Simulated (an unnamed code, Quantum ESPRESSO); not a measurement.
**Computing U for Hf and Fe in Hf3FeO8 in the doped fluorite structure**

Wanted: U for Hf and Fe in Hf3FeO8 in the doped fluorite structure without fitting to experiment.

Method: functionals named at each step; plane waves, U on orthogonalised atomic orbitals unless named otherwise, collinear spin, no spin–orbit coupling, in Quantum ESPRESSO 7.5.

## 1. Set-up

Symmetry: Pm-3m, No. 221, cubic system. The conventional cell has a = 4.999 Å, b = 4.999 Å, c = 4.999 Å, α = 90.00°, β = 90.00°, γ = 90.00°. Fe has 8 O at 2.15 Å nearest. Nearest to Hf lie 8 O at 2.17 Å. O has 1 Fe at 2.15 Å and 3 Hf at 2.17 Å nearest. doped fluorite prototype, lattice typed by the model. Farther neighbours and most contacts between anions are not listed.

This cell was built for the study (doped fluorite prototype, lattice typed by the model), not taken from an experiment.

The cell was relaxed beforehand in the unnamed code under PBEsol, from parallel moments.

## 2. Choosing the state

The response depends on the magnetic state, so a state is chosen first, with a typed U.

One start converged, under PBEsol with U = 2.7 eV on Hf d and U = 4.05 eV on Fe d, ortho-atomic projectors, Quantum ESPRESSO with GBRV potentials.

pw.in

```
&control
  calculation = 'scf'
  prefix = 'pw'
  outdir = './tmp/'
  pseudo_dir = './pseudo/'
  verbosity = 'low'
/
&system
  ibrav = 0
  nat = 12
  ntyp = 3
  ecutwfc = 45
  ecutrho = 360
  nbnd = 64
  occupations = 'smearing'
  smearing = 'fd'
  degauss = 0.00367493
  nspin = 2
  starting_magnetization(2) = 0.2500
/
&electrons
  conv_thr = 3.0e-08
  electron_maxstep = 120
  mixing_beta = 0.3
  mixing_mode = 'plain'
/
ATOMIC_SPECIES
  Hf 178.4900 Hf.upf
  Fe 55.8450 Fe.upf
  O 15.9990 O.upf
CELL_PARAMETERS angstrom
  4.99868374 0.00000000 0.00000000
  0.00000000 4.99868374 0.00000000
  0.00000000 0.00000000 4.99868374
ATOMIC_POSITIONS crystal
  Hf 0.00000000 0.50000000 0.50000000
  Hf 0.50000000 0.00000000 0.50000000
  Hf 0.50000000 0.50000000 0.00000000
  Fe 0.00000000 0.00000000 0.00000000
  O 0.24832363 0.24832363 0.24832363
  O 0.75167637 0.75167637 0.24832363
  O 0.75167637 0.24832363 0.75167637
  O 0.24832363 0.75167637 0.75167637
  O 0.24832363 0.24832363 0.75167637
  O 0.75167637 0.75167637 0.75167637
  O 0.24832363 0.75167637 0.24832363
  O 0.75167637 0.24832363 0.24832363
K_POINTS automatic
  4 4 4 0 0 0
HUBBARD {ortho-atomic}
U Hf-5d 2.7
U Fe-3d 4.05
```

Command:

```sh
OMP_NUM_THREADS=1 mpirun -n 16 pw.x -nk 16 -in pw.in > pw.out
```

Output:

```text
Program PWSCF v.7.5 starts
[...]
unit-cell volume          =     842.8758 (a.u.)^3
     number of atoms/cell      =           12
[...]
number of electrons       =       100.00
     number of Kohn-Sham states=           64
     kinetic-energy cutoff     =      45.0000  Ry
     charge density cutoff     =     360.0000  Ry
     scf convergence threshold =      3.0E-08
[...]
Exchange-correlation= SLA  PW   PSX  PSC
[...]
Hubbard projectors: ortho-atomic
     Hubbard parameters of DFT+U (Dudarev formulation) in eV:
[...]
atomic species   magnetization
[...]
48 Sym. Ops., with inversion, found
[...]
number of k points=    10  Fermi-Dirac smearing, width (Ry)=  0.0037
[...]
Number of occupied Hubbard levels =   11.0000
     Atomic wfc used for Hubbard projectors are orthogonalized
[...]
iteration #  1     ecut=    45.00 Ry     beta= 0.30
[...]
Number of occupied Hubbard levels =    6.9545
[...]
total energy              =    -979.43223171 Ry
     estimated scf accuracy    <      18.19714848 Ry
     total magnetization       =     2.13 Bohr mag/cell
     absolute magnetization    =     2.57 Bohr mag/cell
     iteration #  2     ecut=    45.00 Ry     beta= 0.30
[...]
total energy              =    -982.00996763 Ry
     estimated scf accuracy    <      27.13869247 Ry
[...]
k =-0.5000-0.5000-0.5000 (  4272 PWs)   bands (ev):
[...]
------ SPIN DOWN ----------
[...]
k = 0.0000 0.0000-0.5000 (  4292 PWs)   bands (ev):
[...]
k = 0.0000 0.2500 0.2500 (  4278 PWs)   bands (ev):
[...]
k = 0.0000 0.2500-0.5000 (  4276 PWs)   bands (ev):
[...]
k = 0.0000-0.5000-0.5000 (  4324 PWs)   bands (ev):
[...]
k = 0.2500 0.2500 0.2500 (  4323 PWs)   bands (ev):
[...]
k = 0.2500 0.2500-0.5000 (  4296 PWs)   bands (ev):
[...]
k = 0.2500-0.5000-0.5000 (  4320 PWs)   bands (ev):
[...]
k =-0.5000-0.5000-0.5000 (  4272 PWs)   bands (ev):
[...]
14.2131  14.2131  14.2521  14.2521  14.2521  17.6997  17.6997  17.6997
    18.0189  18.0189  18.0189  19.9496  20.7504  20.8261  20.8261  20.8261
     the Fermi energy is    12.1297 ev
!    total energy              =    -984.37551477 Ry
     estimated scf accuracy    <          6.8E-09 Ry
     smearing contrib. (-TS)   =      -0.00275903 Ry
     internal energy E=F+TS    =    -984.37275574 Ry
     The total energy is F=E-TS. E is the sum of the following terms:
     one-electron contribution =    -243.76199004 Ry
     hartree contribution      =     181.30627956 Ry
     xc contribution           =    -313.02926237 Ry
     ewald contribution        =    -609.41003746 Ry
     Hubbard energy            =       0.52225457 Ry
     total magnetization       =     4.34 Bohr mag/cell
     absolute magnetization    =     4.51 Bohr mag/cell
     convergence has been achieved in  16 iterations
=------------------------------------------------------------------------------=
   JOB DONE.
=------------------------------------------------------------------------------=
```

Elapsed: 73 s, on 16 MPI ranks of Arm Neoverse N1, shared host; peak memory 2.6 GiB.

Spin moment in the sphere by atom:

```csv
atom,spin moment in the sphere (μB)
Fe1,3.99
Hf2,0.01
Hf3,0.01
Hf4,0.01
O5,0.00
O6,0.00
O7,0.00
O8,0.00
O9,0.00
O10,0.00
O11,0.00
O12,0.00
```

## 3. Reference state for the response (PBEsol, q = 0 alone, QE, GBRV)

The response needs a tightly converged ground state with the Hubbard machinery on and a vanishing or chosen U.

The potential files are GBRV's for PBEsol; pw.x takes the functional from them.

Changes to pw.in since step 2:

```diff
@@ -14,2 +14,3 @@
   nbnd = 64
+  force_symmorphic = .true.
   occupations = 'smearing'
@@ -18,6 +19,6 @@
   nspin = 2
-  starting_magnetization(2) = 0.2500
+  starting_magnetization(2) = 0.2750
 /
 &electrons
-  conv_thr = 3.0e-08
+  conv_thr = 3.0e-11
   electron_maxstep = 120
@@ -50,3 +51,3 @@
 HUBBARD {ortho-atomic}
-U Hf-5d 2.7
-U Fe-3d 4.05
+U Hf-5d 1e-08
+U Fe-3d 1e-08
```

Output:

```text
[banner, memory and clock lines left out]
Program PWSCF v.7.5 starts
[...]
unit-cell volume          =     842.8758 (a.u.)^3
     number of atoms/cell      =           12
[...]
number of electrons       =       100.00
     number of Kohn-Sham states=           64
     kinetic-energy cutoff     =      45.0000  Ry
     charge density cutoff     =     360.0000  Ry
     scf convergence threshold =      3.0E-11
[...]
Exchange-correlation= SLA  PW   PSX  PSC
[...]
Hubbard projectors: ortho-atomic
     Hubbard parameters of DFT+U (Dudarev formulation) in eV:
[...]
atomic species   magnetization
[...]
48 Sym. Ops., with inversion, found
[...]
number of k points=    10  Fermi-Dirac smearing, width (Ry)=  0.0037
[...]
Number of occupied Hubbard levels =   11.0000
     Atomic wfc used for Hubbard projectors are orthogonalized
[...]
iteration #  1     ecut=    45.00 Ry     beta= 0.30
[...]
Number of occupied Hubbard levels =    7.0086
[...]
total energy              =    -975.16033179 Ry
     estimated scf accuracy    <      28.60767801 Ry
     total magnetization       =     0.54 Bohr mag/cell
     absolute magnetization    =     0.76 Bohr mag/cell
     iteration #  2     ecut=    45.00 Ry     beta= 0.30
[...]
total energy              =    -983.91900738 Ry
     estimated scf accuracy    <      37.75633528 Ry
     total magnetization       =     0.14 Bohr mag/cell
     absolute magnetization    =     0.28 Bohr mag/cell
     iteration #  3     ecut=    45.00 Ry     beta= 0.30
[...]
total energy              =    -983.12710503 Ry
     estimated scf accuracy    <       6.47158056 Ry
     total magnetization       =     1.14 Bohr mag/cell
     absolute magnetization    =     1.36 Bohr mag/cell
[...]
total energy              =    -984.86112532 Ry
[...]
iteration # 23     ecut=    45.00 Ry     beta= 0.30
[...]
total energy              =    -984.86116338 Ry
     estimated scf accuracy    <       0.00000825 Ry
     total magnetization       =     0.31 Bohr mag/cell
     absolute magnetization    =     0.69 Bohr mag/cell
     iteration # 24     ecut=    45.00 Ry     beta= 0.30
[...]
Number of occupied Hubbard levels =   11.8467
[...]
!    total energy              =    -984.86119158 Ry
     estimated scf accuracy    <          6.3E-12 Ry
[...]
one-electron contribution =    -244.82889397 Ry
     hartree contribution      =     181.96937525 Ry
     xc contribution           =    -312.58939245 Ry
     ewald contribution        =    -609.41003746 Ry
     Hubbard energy            =       0.00000000 Ry
     total magnetization       =     0.37 Bohr mag/cell
     absolute magnetization    =     0.77 Bohr mag/cell
     convergence has been achieved in  32 iterations
[...]
```

It took 2.2 min on 16 MPI ranks; peak memory 2.7 GiB; 32 min of CPU time.

This step gave:

```yaml
net_moment: 0.37 μB
final_state: ferromagnetic
largest_moment: 0.51 μB
```

The largest moment is 0.51 μB here against 3.99 μB in the state chosen above, so the response is measured on a state that differs from it.

## 4. PBEsol, q = 0 alone, QE, GBRV

The cheapest recipe shifts the site in the one cell. hp.x does this by perturbation theory on a saved ground state with a vanishing U.

hp.in

```
&inputhp
  prefix = 'pw'
  outdir = './tmp/'
  nq1 = 1, nq2 = 1, nq3 = 1
  conv_thr_chi = 1.0e-06
  iverbosity = 2
/
```

Command:

```sh
OMP_NUM_THREADS=1 mpirun -n 16 hp.x -nk 16 -in hp.in > hp.out
```

Output:

```text
[banner, memory and clock lines left out]
Program HP v.7.5 starts
[...]
Calculation of Hubbard parameters using the HP code based on DFPT
[...]
Exchange-correlation= PBESOL
[...]
unit-cell volume          =      842.8758 (a.u.)^3
     number of atoms/cell      =            12
[...]
Input Hubbard parameters (in eV):
[...]
The grid of q-points ( 1, 1, 1)  (  1 q-points ) :
[...]
Calculation for q #   1 = (   0.0000000   0.0000000   0.0000000 )
[...]
unit-cell volume          =     842.8758 (a.u.)^3
     number of atoms/cell      =           12
[...]
number of electrons       =       100.00
     number of Kohn-Sham states=           64
     kinetic-energy cutoff     =      45.0000  Ry
     charge density cutoff     =     360.0000  Ry
     Exchange-correlation= PBESOL
[...]
Hubbard projectors: ortho-atomic
     Hubbard parameters of DFT+U (Dudarev formulation) in eV:
[...]
atomic species   magnetization
[...]
16 Sym. Ops., with inversion, found
[...]
number of k points=    18  Fermi-Dirac smearing, width (Ry)=  0.0037
[...]
Number of occupied Hubbard levels =   11.8467
     Atomic wfc used for Hubbard projectors are orthogonalized
[...]
G cutoff =  813.6766  (  97377 G-vectors)     FFT grid: ( 60, 60, 60)
     G cutoff =  406.8383  (  34457 G-vectors)  smooth grid: ( 45, 45, 45)
[...]
Atomic wfc used for the projector on the Hubbard manifold are orthogonalized
[...]
atom #  4   q point #   1   iter #   1
[...]
chi:   1   0.0089849704
      chi:   2   0.0089849704
      chi:   3   0.0089849704
      chi:   4  -0.7811849765
[...]
atom #  4   q point #   1   iter #   2
[...]
chi:   1  -0.0213809943   residue:    0.0303659646
      chi:   2  -0.0213809943   residue:    0.0303659646
      chi:   3  -0.0213809943   residue:    0.0303659646
      chi:   4   2.2392556312   residue:    3.0204406078
[...]
atom #  4   q point #   1   iter #   3
[...]
chi:   1   0.0016632017   residue:    0.0230441960
      chi:   2   0.0016632017   residue:    0.0230441960
[...]
atom #  4   q point #   1   iter #   4
[...]
atom #  4   q point #   1   iter #   5
[...]
atom #  4   q point #   1   iter #   6
[...]
atom #  4   q point #   1   iter #  14
[...]
atom #  4   q point #   1   iter #  15
[...]
atom #  4   q point #   1   iter #  16
[...]
chi:   2  -0.0006262892   residue:    0.0000004246
      chi:   3  -0.0006262892   residue:    0.0000004246
      chi:   4  -0.0980168526   residue:    0.0000004119
[...]
CONVERGENCE HAS BEEN REACHED
[...]
q #   1 =  0.000000000   0.000000000   0.000000000
     Post-processing calculation of Hubbard parameters ...
[...]
```

It took 21 min on 16 MPI ranks; peak memory 4.2 GiB; 5.1 h of CPU time.

Bare and screened response, and U:

```csv
site,electrons,χ₀ (1/eV),χ (1/eV),U (eV)
Hf (site 1 of hp.x),1.896,-0.2507,-0.1441,2.95
Hf (site 2 of hp.x),1.896,-0.2507,-0.1441,2.95
Hf (site 3 of hp.x),1.896,-0.2507,-0.1441,2.95
Fe (site 4 of hp.x),6.159,-0.7812,-0.09802,8.92
```

For Hf the on-site elements alone give 1/χ₀ − 1/χ = 2.95 eV, and the program reports 2.95 eV from the full matrices.

Hubbard_parameters.dat:

```text
=-------------------------------------------------------------------------------=

                                 Hubbard U parameters:

       site n.  type  label  spin  new_type  new_label  manifold  Hubbard U (eV)
         1        1   Hf       0      1         Hf         5d       2.9512
         2        1   Hf       0      1         Hf         5d       2.9512
         3        1   Hf       0      1         Hf         5d       2.9512
         4        2   Fe       1      2         Fe         3d       8.9214

  =-------------------------------------------------------------------------------=

          chi0 matrix :
   -0.250706    0.006101    0.006101    0.008985

    0.006101   -0.250706    0.006101    0.008985

    0.006101    0.006101   -0.250706    0.008985

    0.008985    0.008985    0.008985   -0.781185

          chi matrix :
   -0.144059    0.002648    0.002648   -0.000626

    0.002648   -0.144059    0.002648   -0.000626

    0.002648    0.002648   -0.144059   -0.000626

   -0.000626   -0.000626   -0.000626   -0.098017

        chi0^{-1} matrix :
   -3.995409   -0.101422   -0.101422   -0.048287

   -0.101422   -3.995409   -0.101422   -0.048287

   -0.101422   -0.101422   -3.995409   -0.048287

   -0.048287   -0.048287   -0.048287   -1.281773

        chi^{-1} matrix :
   -6.946586   -0.130307   -0.130307    0.046045

   -0.130307   -6.946586   -0.130307    0.046045

   -0.130307   -0.130307   -6.946586    0.046045

    0.046045    0.046045    0.046045  -10.203210

         Hubbard matrix :
    2.951177    0.028885    0.028885   -0.094332

    0.028885    2.951177    0.028885   -0.094332

    0.028885    0.028885    2.951177   -0.094332

   -0.094332   -0.094332   -0.094332    8.921437
```

U on Hf is 2.95 eV. All images of the site are shifted together here, so the value is not converged.

The response is measured on a state that is ferromagnetic, 0.5 μB.

## 5. SCF at the computed U (PBEsol+U (2.95/8.92 eV, computed), QE, GBRV)

A last run at the computed value shows what it does to the state.

Changes to pw.in since step 3:

```diff
@@ -14,3 +14,2 @@
   nbnd = 64
-  force_symmorphic = .true.
   occupations = 'smearing'
@@ -22,3 +21,3 @@
 &electrons
-  conv_thr = 3.0e-11
+  conv_thr = 3.0e-08
   electron_maxstep = 120
@@ -51,3 +50,3 @@
 HUBBARD {ortho-atomic}
-U Hf-5d 1e-08
-U Fe-3d 1e-08
+U Hf-5d 2.95
+U Fe-3d 8.92
```

Command:

```sh
OMP_NUM_THREADS=1 mpirun -n 16 pw.x -nk 16 -in pw.in > pw.out
```

Output:

```text
[banner, memory and clock lines left out]
Program PWSCF v.7.5 starts
[...]
unit-cell volume          =     842.8758 (a.u.)^3
     number of atoms/cell      =           12
[...]
number of electrons       =       100.00
     number of Kohn-Sham states=           64
     kinetic-energy cutoff     =      45.0000  Ry
     charge density cutoff     =     360.0000  Ry
[...]
The total energy is F=E-TS. E is the sum of the following terms:
     one-electron contribution =    -242.96404884 Ry
     hartree contribution      =     180.57263075 Ry
     xc contribution           =    -313.05052556 Ry
     ewald contribution        =    -609.41003746 Ry
     Hubbard energy            =       0.61887202 Ry
     total magnetization       =     4.47 Bohr mag/cell
     absolute magnetization    =     4.73 Bohr mag/cell
     convergence has been achieved in  13 iterations
[key lines of the parts left out:]
!    total energy              =    -984.23596548 Ry
the Fermi energy is    12.1496 ev
```

Run time: 57 s. Hardware: 16 MPI ranks; peak memory 2.7 GiB; 14 min of CPU time.

Numbers from this step:

| Quantity | Value |
| --- | --- |
| net moment | 4.47 μB |
| final state | ferromagnetic |
| largest moment | 4.234 μB |

## 6. Reference state for the response (PBEsol, q-mesh 2×2×2, with V, QE, GBRV)

The response needs a tightly converged ground state with the Hubbard machinery on and a vanishing or chosen U.

Changes to pw.in since step 5:

```diff
@@ -14,2 +14,3 @@
   nbnd = 64
+  force_symmorphic = .true.
   occupations = 'smearing'
@@ -21,3 +22,3 @@
 &electrons
-  conv_thr = 3.0e-08
+  conv_thr = 3.0e-11
   electron_maxstep = 120
@@ -50,3 +51,13 @@
 HUBBARD {ortho-atomic}
-U Hf-5d 2.95
-U Fe-3d 8.92
+V Hf-5d Hf-5d 1 1 1e-08
+V Hf-5d Hf-5d 2 2 1e-08
+V Hf-5d Hf-5d 3 3 1e-08
+V Fe-3d Fe-3d 4 4 1e-08
+V O-2p O-2p 5 5 1e-08
+V O-2p O-2p 6 6 1e-08
+V O-2p O-2p 7 7 1e-08
+V O-2p O-2p 8 8 1e-08
+V O-2p O-2p 9 9 1e-08
+V O-2p O-2p 10 10 1e-08
+V O-2p O-2p 11 11 1e-08
+V O-2p O-2p 12 12 1e-08
```

Output:

```text
[banner, memory and clock lines left out]
Program PWSCF v.7.5 starts
[...]
unit-cell volume          =     842.8758 (a.u.)^3
     number of atoms/cell      =           12
[...]
number of electrons       =       100.00
     number of Kohn-Sham states=           64
     kinetic-energy cutoff     =      45.0000  Ry
     charge density cutoff     =     360.0000  Ry
     scf convergence threshold =      3.0E-11
[...]
estimated scf accuracy    <          6.3E-12 Ry
[...]
one-electron contribution =    -244.82889401 Ry
     hartree contribution      =     181.96937531 Ry
     xc contribution           =    -312.58939246 Ry
     ewald contribution        =    -609.41003746 Ry
     Hubbard energy            =       0.00000001 Ry
     total magnetization       =     0.37 Bohr mag/cell
     absolute magnetization    =     0.77 Bohr mag/cell
     convergence has been achieved in  32 iterations
[...]
[key lines of the parts left out:]
!    total energy              =    -984.86119158 Ry
```

It took 2.3 min on 16 MPI ranks; peak memory 3 GiB.

Read from the output:

* net moment: 0.37 μB
* final state: ferromagnetic
* largest moment: 0.51 μB

The largest moment is 0.51 μB here against 3.99 μB in the state chosen above, so the response is measured on a state that differs from it.

## 7. PBEsol, q-mesh 2×2×2, with V, QE, GBRV

With the ligand p shell among the responding shells, the off-diagonal response gives the inter-site V too, and the on-site U can change with the larger space. hp.x does this by perturbation theory on a saved ground state with a vanishing U.

hp.in

```
&inputhp
  prefix = 'pw'
  outdir = './tmp/'
  nq1 = 2, nq2 = 2, nq3 = 2
  conv_thr_chi = 1.0e-06
  iverbosity = 2
/
```

Command:

```sh
OMP_NUM_THREADS=1 mpirun -n 16 hp.x -nk 16 -in hp.in > hp.out
```

Output:

```text
Program HP v.7.5 starts
[...]
Calculation of Hubbard parameters using the HP code based on DFPT
[...]
Exchange-correlation= PBESOL
[...]
unit-cell volume          =      842.8758 (a.u.)^3
     number of atoms/cell      =            12
[...]
Input Hubbard parameters (in eV):
[...]
The grid of q-points ( 2, 2, 2)  (  6 q-points ) :
[...]
Calculation for q #   1 = (   0.0000000   0.0000000   0.0000000 )
[...]
unit-cell volume          =     842.8758 (a.u.)^3
     number of atoms/cell      =           12
[...]
number of electrons       =       100.00
     number of Kohn-Sham states=           64
     kinetic-energy cutoff     =      45.0000  Ry
     charge density cutoff     =     360.0000  Ry
     Exchange-correlation= PBESOL
[...]
Hubbard projectors: ortho-atomic
[...]
atomic species   magnetization
[...]
16 Sym. Ops., with inversion, found
[...]
number of k points=    18  Fermi-Dirac smearing, width (Ry)=  0.0037
[...]
Number of occupied Hubbard levels =   49.5154
     Atomic wfc used for Hubbard projectors are orthogonalized
[...]
atomic species   magnetization
[...]
6 Sym. Ops. (no inversion) found
[...]
number of k points=    48  Fermi-Dirac smearing, width (Ry)=  0.0037
[...]
Number of occupied Hubbard levels =   49.5154
     Atomic wfc used for Hubbard projectors are orthogonalized
```

The job ended after 3.7 h (16 MPI ranks; peak memory 4.9 GiB).

The run was stopped unfinished when the time set aside for it ran out, so what it printed is not taken as a result.

## 8. What came out

| Quantity | Value |
| --- | --- |
| U(Hf) | 2.95 eV |

Linear response puts U for Hf in Hf3FeO8 in the doped fluorite structure at 3.0 eV (PBEsol, q = 0 alone, QE, GBRV); no second recipe is at hand, so this account does not test its convergence. With q = 0 alone hp.x shifts all images of a site together, so that value is not converged. The response was measured on a state whose moment differs from the one chosen first, and U belongs to that state. The magnetic states on which the responses were measured: ferromagnetic, 0.5 μB; 1 start finished among the 1 run to choose the order. The cell was built from a prototype and relaxed; a distortion that needs a larger cell, or another structure that the compound may prefer, is not captured.

[Logs and program files are shortened in this print: banners, set-up blocks, solver, clock and traceback lines can be left out without a mark of their own.]

[Logs are printed without paths, hosts, clocks, repeated set-up lines and the standing remarks that a program may print on its own settings, such as how far it seeks lower states.]

[Hosts, paths, dates, database ids (printed as entryN), source tags and the programs' standing remarks are cut or masked in the printed files.]

[Where a cell is said to come from a database of computed structures, the database is the Materials Project.]
